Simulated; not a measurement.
# SnSe2/ZrS2: band offsets and transmission through a thin layer, part 2 of 2

Wanted: offsets, T(E) and decay with thickness for SnSe2/ZrS2. The lead is SnSe2 1T layers and the layer set into it ZrS2 1T layers, on a common net of side 3.84 Å (+0.0 % and +4.6 % against typed lattice constants near PBE's). Layer spacings come from each crystal relaxed along the normal on that net, and the joins take the mean spacing. The first steps treat the bulk crystals alone. r2SCAN has lattice constants of its own, so the true strain differs.

r2SCAN+D3(BJ) DFT, plane waves, PAW files (the session's first sound run).

So far, slowest decay in the lead, at its filling level (Å⁻¹): step 6 (transmission through the layer, stack SnSe2 12 / ZrS2 3 …) 0.103.

### Step 7. Transmission through the layer, stack SnSe2 12 / ZrS2 6, barrier thickness 11.46 Å

System of this step: SnSe2 (12) / ZrS2 (6). The cell holds 18 atoms: 8 Se, 4 Sn, 4 S and 2 Zr. Cell: a = 3.840 Å, b = 3.840 Å, c = 36.215 Å, α = 90.0°, β = 90.0°, γ = 120.0°. Regions: 0: SnSe2, 12 atoms (8 Se and 4 Sn); 1: ZrS2, 6 atoms (4 S and 2 Zr). The structure's axis is c.

A thicker layer on the same net, with the same lead.

Contents of input.yaml:

```yaml
crystal:
  lattice:
    - [3.84, 0.0, 0.0]
    - [-1.92, 3.3255375505, 0.0]
    - [0.0, 0.0, 36.214619142]
  atoms:
    - { symbol: Se, position: [0.3333333333, 0.6666666667, 0.0] }
    - { symbol: Sn, position: [0.0, 0.0, 0.043304181] }
    - { symbol: Se, position: [0.6666666667, 0.3333333333, 0.0866083619] }
    - { symbol: Se, position: [0.3333333333, 0.6666666667, 0.1711700027] }
    - { symbol: Sn, position: [0.0, 0.0, 0.2144741837] }
    - { symbol: Se, position: [0.6666666667, 0.3333333333, 0.2577783647] }
    - { symbol: Se, position: [0.3333333333, 0.6666666667, 0.3423400055] }
    - { symbol: Sn, position: [0.0, 0.0, 0.3856441864] }
    - { symbol: Se, position: [0.6666666667, 0.3333333333, 0.4289483674] }
    - { symbol: Se, position: [0.3333333333, 0.6666666667, 0.5135100082] }
    - { symbol: Sn, position: [0.0, 0.0, 0.5568141892] }
    - { symbol: Se, position: [0.6666666667, 0.3333333333, 0.6001183701] }
    - { symbol: S, position: [0.3333333333, 0.6666666667, 0.6836850215] }
    - { symbol: Zr, position: [0.0, 0.0, 0.7212291878] }
    - { symbol: S, position: [0.6666666667, 0.3333333333, 0.7587733541] }
    - { symbol: S, position: [0.3333333333, 0.6666666667, 0.841345016] }
    - { symbol: Zr, position: [0.0, 0.0, 0.8788891823] }
    - { symbol: S, position: [0.6666666667, 0.3333333333, 0.9164333487] }
kpoints:
  mp_grid: { grid: [8, 8, 1] }
scf:
  occupations: { method: fermi_dirac, width: 0.02585 }
  max_iter: 120
hamiltonian:
  xc: r2scan
output:
  eigenvalues: true
  dos: { projected: true, e_range: [-5, 7], de: 0.05 }
  transmission:
    leads: [[4, 7]]
    kpoints: [[0.0, 0.0], [0.0, 0.4557]]
    e_range: [-1.94, 2.46]
    de: 0.06
  write_potential: true
  write_density: true
  volumetric_format: npy
  elf: true
checkpoint:
  write: b6.run
  compress: false
  write_wavefunctions: false
```

Started as:

```sh
> dft run input.yaml --threads 4 --pin off --max-ram 8192MiB --backend cpu --events-out ev --progress --plain --runs-dir out
```

The job ended after 21 s (4 threads of Intel Xeon 6975P-C (Granite Rapids), shared host; peak memory 3.1 GiB; 79 s of CPU time).

This step gave:

| Quantity | Value |
| --- | --- |
| free energy | -80008.4960 eV |
| Fermi energy | 7.628 eV |
| potential step in the lower lead | 11.6 meV |

One spin. Table of transmission, mean over the listed wavevectors by energy, zero at the Fermi level:

```csv
energy (eV),"transmission, mean over the listed wavevectors"
-1.94,0.484
-1.76,0.487
-1.64,0.494
-1.46,0.506
-1.34,0.507
-1.28,0.587
-1.16,0.554
-1.04,0.441
-0.86,0.380
-0.74,0.334
-0.56,0.179
-0.44,0
-0.26,0
-0.14,0
-0.02,0
0.04,0
0.16,0
0.34,0
0.46,7.5e-4
0.64,0.0225
0.76,0.0231
0.94,7.5e-4
1.06,0.00182
1.24,0.00316
1.36,0.00377
1.54,0.00463
1.66,0.00543
1.84,0.00833
1.96,0.0166
2.14,0.500
2.26,3.8e-5
2.44,0
```

Projected DOS an atom over height of the atomic layer and energy from the Fermi level. Layers: Se Sn Se Se Sn Se Se Sn Se Se Sn Se S Zr S S Zr S; projections on atoms miss part of the total, and the computed bands can run out at the top of the range; a column is the mean of 2 neighbouring layers, the last of those left over.

Ten even steps from '_' (0.00 states/eV) to '@' (2.82 states/eV), each cell a mean:
```
--..----..----..--
..__....__..==::==
____________..__..
__________________
__________________
____________@@..@@
............::__::
::..::::..::--__--
..__....__..++__++
__________________
__________________
__________________
::**----**::______
--++::::++--......
::--::::--::::--::
..::....::..::==::
::::::::::::--++--
::--::::--::--==--
::--::::--::------
............++++++
............--==--
::........::::--::
```
Columns: height of the atomic layer (Å) from 0.78 to 32.5 (not evenly spaced); rows upwards: energy from the Fermi level (eV) from -4.97 to 4.72.

Valence density in the ca plane at fractional y = 0.000, with atoms of Sn and Zr within 0.2 Å of it. It is the smooth field of the valence electrons, not physical close to the nuclei.

Values in units of 1e0 e/Å³, 6 rows by 16 columns, each cell a mean:
```
0.1 0.0 0.0 0.1 2.7 4.2 0.2 0.0 0.0 0.1 2.2 2.3 0.1 0.0 0.0 0.3
0.2 0.1 0.1 0.2 0.4 0.4 0.2 0.1 0.0 0.2 0.4 0.4 0.2 0.0 0.1 0.2
0.3 0.1 0.1 0.3 0.2 0.2 0.3 0.1 0.1 0.3 0.2 0.2 0.3 0.1 0.1 0.3
0.3 0.1 0.1 0.3 0.2 0.2 0.3 0.1 0.1 0.2 0.2 0.2 0.3 0.1 0.1 0.3
0.2 0.0 0.0 0.1 0.6 0.9 0.2 0.1 0.0 0.1 0.8 0.8 0.1 0.0 0.1 0.2
0.1 0.0 0.0 0.1 3.9 6.3 0.2 0.0 0.0 0.1 2.5 2.6 0.1 0.0 0.0 0.4
```
Columns run along c (16.0 Å, from fractional 0.42 to 0.86 of the cell), rows up along a (3.8 Å). Atoms in or near the plane, at fractional coordinates: Sn at (0.56, 0.00), Zr at (0.72, 0.00).

ELF in the ca plane at fractional y = 0.000, with atoms of Sn and Zr within 0.2 Å of it. It is the smooth field of the valence electrons, not physical close to the nuclei.

Ten even steps from '0' (0.00) to '9' (0.72), each cell a mean:
```
23310023210000000233100232100000001331002321
34332233421000012343322334310000123433223343
76533346775300256775333467763001467753334677
98642368999510489987423589996103799874235899
98631268999710599997312589997204999974125899
98632368999610499997422589997203899974225899
88643357887410378886433578875102688864335788
55433335543100134554333345532000245543333455
23320133310000001233201333100000012332012332
23300023210000000133000232100000001231001321
```
Columns run along c (16.0 Å, from fractional 0.00 to 0.44 of the cell), rows up along a (3.8 Å). Atoms in or near the plane, at fractional coordinates: Sn at (0.04, 0.00), Sn at (0.21, 0.00), Sn at (0.39, 0.00).

Electrostatic potential energy in the ca plane at fractional y = 0.000, with atoms of Sn and Zr within 0.2 Å of it. With pseudopotentials it is smooth inside the atoms' cores, unlike the true potential.

Values in eV, 6 rows by 16 columns, each cell a mean:
```
 12   7   0  -2   9  13  12   4 -40 -25   9  13  11  -8 -47  -8
 12   9   0   1   9  12  12   8  -4   1  10  13  11   5  -6   5
 11   7   9   9   7  11  12   8   8   8   9  13  11   8   8   8
 11   7   8   8   8  12  12   8   7   7   9  13  11   8   7   8
 12   9  -4  -2  10  12  12   7 -14  -6  10  13  12   2 -18   2
 12   6   3   1   8  13  12   2 -45 -31   8  13  11 -11 -51 -12
```
Columns run along c (16.0 Å, from fractional 0.48 to 0.92 of the cell; values clipped at the 3rd and 97th percentile), rows up along a (3.8 Å). Atoms in or near the plane, at fractional coordinates: Sn at (0.56, 0.00), Zr at (0.72, 0.00), Zr at (0.88, 0.00).

At the listed wavevectors the lead's channels close after -0.56 eV and open again at +0.46 eV (grid energies). At +0.66 eV, 0.2 eV over the upper of these grid energies, the mean transmission is 0.024, and at -0.76 eV it is 0.34. In the worse lead the potential repeats within 12 meV, which the program lets pass.

### Step 8. Aligning the bands

This step: Band offsets by the line-up of averaged potentials, r2SCAN DFT, plane waves, PAW files.

The middles of both crystals in the thickest stack are taken as bulk-like. The averaged potential there ties each bulk run's band edges to one scale.

Contents of align.yaml:

```yaml
offset:
  left: { bulk: { run: SnSe2.run }, window: [6.703, 14.957], period: 6.1989 }
  right: { bulk: { run: ZrS2.run }, window: [26.205, 31.914], period: 5.7096 }
  interface: { run: b6.run, axis: 3 }
```

Started as:

```sh
> dft align-bands align.yaml -- --threads 4 --pin off
```

The job ended after 4.8 s (4 threads).

This step gave:

- valence-band offset: -0.2362 eV
- conduction-band offset: 0.2383 eV
- line-up of the mean potentials: -2.550 eV
- climb of the potential across the left window: 3.18e-6 eV
- climb of the potential across the right window: -0.002353 eV

The valence offset is -0.24 eV. Inside the windows the averaged potential varies by 0.0099 eV at most, within the program's limit of 0.03 eV. By hand: the valence edge lies +0.413 eV from the mean potential in the first crystal and +2.727 eV in the second, and the means differ by -2.550 eV across the join, so the offset is (+2.727) − (+0.413) + (-2.550) = -0.236 eV.

### Step 9. The alignment as a diagram

This step: Band alignment, r2SCAN DFT, plane waves, PAW files.

No new run: the edges on one scale.

Band alignment, in eV, zero at the valence edge of the left side:

```csv
,conduction bottom,valence top
SnSe2 (r2SCAN),0.89,0.00
ZrS2 (r2SCAN),1.13,-0.24
```

### Step 10. Relaxation

This step: r2SCAN+D3(BJ) DFT, plane waves, PAW files.

The stack is relaxed at a fixed cell, since the spacings at the joins were only estimated. The total length stays as laid. The atoms in the middle of the lead are held.

Edit input.yaml of step 7 so:

```diff
@@ -27,3 +27,3 @@
 scf:
-  occupations: { method: fermi_dirac, width: 0.02585 }
+  occupations: { method: fixed }
   max_iter: 120
@@ -31,17 +31,9 @@
   xc: r2scan
+  dispersion: d3bj
 output:
-  eigenvalues: true
-  dos: { projected: true, e_range: [-5, 7], de: 0.05 }
-  transmission:
-    leads: [[4, 7]]
-    kpoints: [[0.0, 0.0], [0.0, 0.4557]]
-    e_range: [-1.94, 2.46]
-    de: 0.06
-  write_potential: true
-  write_density: true
-  volumetric_format: npy
-  elf: true
-checkpoint:
-  write: b6.run
-  compress: false
-  write_wavefunctions: false
+  eigenvalues: false
+  forces: true
+relax:
+  f_tol: 0.03
+  max_steps: 40
+  constraints: [{ sites: [3, 4, 5, 6, 7, 8] }]
```

Started as:

```sh
> dft run input.yaml --threads 4 --pin off --max-ram 8192MiB --backend cpu --events-out ev --progress --plain --runs-dir out
```

Wall time 20 s (4 threads); peak memory 3 GiB.

No atom moved by 0.005 Å in the relaxation.

This step gave:

```yaml
free_energy: -80011.4067 eV
fermi_energy: 7.091 eV
```

The largest force component on a free atom ends at 0.021 eV/Å.

### Step 11. T(E) with relaxed joins, stack SnSe2 12 / ZrS2 6, barrier thickness 11.46 Å

This step: r2SCAN DFT, plane waves, PAW files; ballistic transmission by layer matching, the first crystal as both leads.

T(E) again on the relaxed positions.

Edit input.yaml of step 10 so:

```diff
@@ -27,3 +27,3 @@
 scf:
-  occupations: { method: fixed }
+  occupations: { method: fermi_dirac, width: 0.02585 }
   max_iter: 120
@@ -31,9 +31,11 @@
   xc: r2scan
-  dispersion: d3bj
 output:
-  eigenvalues: false
-  forces: true
-relax:
-  f_tol: 0.03
-  max_steps: 40
-  constraints: [{ sites: [3, 4, 5, 6, 7, 8] }]
+  eigenvalues: true
+  transmission:
+    leads: [[4, 7]]
+    kpoints: [[0.0, 0.0], [0.0, 0.4557]]
+    e_range: [-1.94, 2.46]
+    de: 0.06
+  write_potential: true
+  write_density: true
+  volumetric_format: npy
```

It took 20 s on 4 threads; peak memory 3.1 GiB.

This step gave:

- free energy: -80008.4960 eV
- Fermi energy: 7.628 eV

One spin. Table of transmission, mean over the listed wavevectors by energy, zero at the Fermi level:

energy (eV), transmission, mean over the listed wavevectors and a bar:
```
    -1.94      0.484 #########################
    -1.76      0.487 #########################
    -1.52      0.503 ##########################
    -1.34      0.507 ##########################
    -1.28      0.587 ##############################
    -1.10      0.488 #########################
    -0.92      0.402 #####################
    -0.68      0.305 ################
    -0.50      0.000 
    -0.26      0.000 
    -0.08      0.000 
    -0.02      0.000 
     0.16      0.000 
     0.34      0.000 
     0.58      0.046 ##
     0.76      0.023 #
     1.00      0.001 
     1.18      0.003 
     1.42      0.004 
     1.60      0.005 
     1.84      0.008 
     2.02      0.034 ##
     2.14      0.500 ##########################
     2.26      0.000 
     2.44      0.000
```

At the listed wavevectors the lead's channels close after -0.56 eV and open again at +0.46 eV (grid energies). At +0.66 eV, 0.2 eV over the upper of these grid energies, the mean transmission is 0.024, and at -0.76 eV it is 0.34. In the worse lead the potential repeats within 12 meV, which the program lets pass.

### Step 12. A check of the settings

This step: r2SCAN DFT, plane waves, PAW files; ballistic transmission by layer matching, the first crystal as both leads; changed: hamiltonian.hubbard = {"sites": [{"species": "Zr", "l": "d", "u_eff": 6.0}], "double_counting": "fll"}, hamiltonian.dispersion = "d3bj", basis.ecutwfc = "700 eV".

System of this step: SnSe2 (12) / ZrS2 (3). The cell holds 15 atoms: 8 Se, 4 Sn, 2 S and 1 Zr. Its edges and angles: a = 3.840 Å, b = 3.840 Å, c = 30.505 Å, α = 90.0°, β = 90.0°, γ = 120.0°. Regions: 0: SnSe2, 12 atoms (8 Se and 4 Sn); 1: ZrS2, 3 atoms (2 S and 1 Zr). The structure's axis is c.

This run repeats an earlier one, its twin (the barrier run, SnSe2 12 / ZrS2 3), with four settings changed (hamiltonian.hubbard.sites, hamiltonian.hubbard.double_counting, hamiltonian.dispersion, basis.ecutwfc; files written aside). It is meant to test how the run responds to these settings. Where the input is shown as a difference, that is against the step before, not the twin.

input.yaml, the sections that differ from step 11:

```yaml
crystal:
  lattice:
    - [3.84, 0.0, 0.0]
    - [-1.92, 3.3255375505, 0.0]
    - [0.0, 0.0, 30.5050224862]
  atoms:
    - { symbol: Se, position: [0.3333333333, 0.6666666667, 0.0] }
    - { symbol: Sn, position: [0.0, 0.0, 0.0514093842] }
    - { symbol: Se, position: [0.6666666667, 0.3333333333, 0.1028187684] }
    - { symbol: Se, position: [0.3333333333, 0.6666666667, 0.2032077328] }
    - { symbol: Sn, position: [0.0, 0.0, 0.254617117] }
    - { symbol: Se, position: [0.6666666667, 0.3333333333, 0.3060265012] }
    - { symbol: Se, position: [0.3333333333, 0.6666666667, 0.4064154655] }
    - { symbol: Sn, position: [0.0, 0.0, 0.4578248497] }
    - { symbol: Se, position: [0.6666666667, 0.3333333333, 0.509234234] }
    - { symbol: Se, position: [0.3333333333, 0.6666666667, 0.6096231983] }
    - { symbol: Sn, position: [0.0, 0.0, 0.6610325825] }
    - { symbol: Se, position: [0.6666666667, 0.3333333333, 0.7124419667] }
    - { symbol: S, position: [0.3333333333, 0.6666666667, 0.8116497104] }
    - { symbol: Zr, position: [0.0, 0.0, 0.8562209834] }
    - { symbol: S, position: [0.6666666667, 0.3333333333, 0.9007922564] }
hamiltonian:
  xc: r2scan
  hubbard: { sites: [{ species: Zr, l: d, u_eff: 6.0 }], double_counting: fll }
  dispersion: d3bj
basis:
  ecutwfc: "700 eV"
# kpoints, scf, output: as in step 11
```

Wall time 19 s (4 threads); peak memory 4.2 GiB.

The run ended with an error after its SCF cycle had converged; no result of it is taken.

The program's message: “Error: transmission: the Hubbard projectors reach 10.1 Å along the current, further than the layers of crystal 0 that repeat its middle period. If it is a lead, lay that much of it and a period more o …”

### Step 13. A repeat with changed settings

This step: r2SCAN DFT, plane waves, PAW files; ballistic transmission by layer matching, the first crystal as both leads; changed: output.transmission.e_range = [-80, 80], output.transmission.de = 5.

This run repeats an earlier one, its twin (the barrier run, SnSe2 12 / ZrS2 3), with two settings changed (output.transmission.e_range, output.transmission.de; files written aside). The setting was drawn as a possible misstep, on purpose. Where the input is shown as a difference, that is against the step before, not the twin.

Edit input.yaml of step 12 so:

```diff
@@ -28,4 +28,2 @@
   xc: r2scan
-  hubbard: { sites: [{ species: Zr, l: d, u_eff: 6.0 }], double_counting: fll }
-  dispersion: d3bj
 output:
@@ -35,4 +33,4 @@
     kpoints: [[0.0, 0.0], [0.0, 0.4557]]
-    e_range: [-1.94, 2.46]
-    de: 0.06
+    e_range: [-80, 80]
+    de: 5
   write_potential: true
@@ -40,3 +38 @@
   volumetric_format: npy
-basis:
-  ecutwfc: "700 eV"
```

Wall time 0.11 s (4 threads); peak memory 0.12 GiB.

The program refused the input before any cycle.

The program's message: “Error: inconsistent input (output.transmission.e_range, basis.ecutwfc): energies over 62 eV from the Fermi level are not served at this cutoff: ask for nearer ones, or raise it”

The change that led to it: output.transmission.e_range = [-80, 80] and output.transmission.de = 5.

### Step 14. Results

* valence-band offset (barrier less lead): -0.236 eV
* conduction-band offset (barrier less lead): 0.238 eV

**Reading.** On joins as laid the valence offset is -0.24 eV and the conduction offset +0.24 eV. The second crystal's gap straddles the lead's (type I), so it is a barrier for electrons and for holes. The offsets join the lowest edges, whatever their valley, so carriers of one wavevector can meet a higher barrier. r2SCAN still narrows gaps, if less than LDA and GGA do, and that error enters the offsets. The transmission is the mean over the listed wavevectors alone, without spin-orbit coupling.

[Logs are printed without paths, hosts, clocks, repeated set-up lines and the standing remarks that a program may print on its own settings, such as how far it seeks lower states.]

[Hosts, paths, dates, database ids (printed as entryN), source tags and the programs' standing remarks are cut or masked in the printed files.]
